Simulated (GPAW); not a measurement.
Records of electronic-structure calculations.

### Si/W(110) in an electric field

The cell holds 5 atoms: 4 W and 1 Si. Cell: a = 2.737 Å, b = 2.737 Å, c = 27.095 Å, α = 90.0°, β = 90.0°, γ = 70.5°. Vacuum lies along c.

```
W Si
1.0
     2.23446   -1.58000    0.00000
     2.23446    1.58000    0.00000
     0.00000    0.00000   27.09511
W Si
4 1
Direct
  0.00000 0.00000 0.33216
  0.50000 0.50000 0.41463
  0.00000 0.00000 0.49797
  0.50000 0.50000 0.58089
  0.00000 0.00000 0.65893
```

* method: GPAW, PAW setups; slab in vacuum (and 2 further levels or steps)
* program: GPAW 26.7.0
* settings of one run: mode pw, cutoff 400 eV, PBE, k mesh (12, 12), fermi-dirac smearing, smearing width 0.1 eV, nbands 200, dipole on, probe 6.8 Å
* cost: 9 runs, 1.9 h in all on 1 thread of Arm Neoverse V1, shared host (the runs of this entry)
* notes: The in-plane lattice was kept as typed, which isn’t the functional’s own and leaves some strain; spin-orbit coupling and temperature are left out.
* work function, upper and lower face: 5.217 and 4.910 eV
* dipole along the normal: -0.0120 e Å
* induced dipole per field: 0.479 e Å per V/Å
* out-of-plane polarisability per area, α/(ε0 A): 12.3 Å

The field induces 0.479 e Å per V/Å, a polarisable thickness α/(ε0 A) of 12.3 Å beside 8.85 Å between the outermost nuclei. A perfect conductor would give the distance between its two image planes; a dielectric of thickness t gives t(1 - 1/ε). The two faces differ by 0.31 eV, the step that the slab's dipole makes (e p/(ε0 A) gives 0.31 eV), so the dipole layer is needed.

[Logs are printed without paths, hosts, clocks, repeated set-up lines and the standing remarks that a program may print on its own settings, such as how far it seeks lower states.]

[Hosts, paths, dates, database ids (printed as entryN), source tags and the programs' standing remarks are cut or masked in the printed files.]
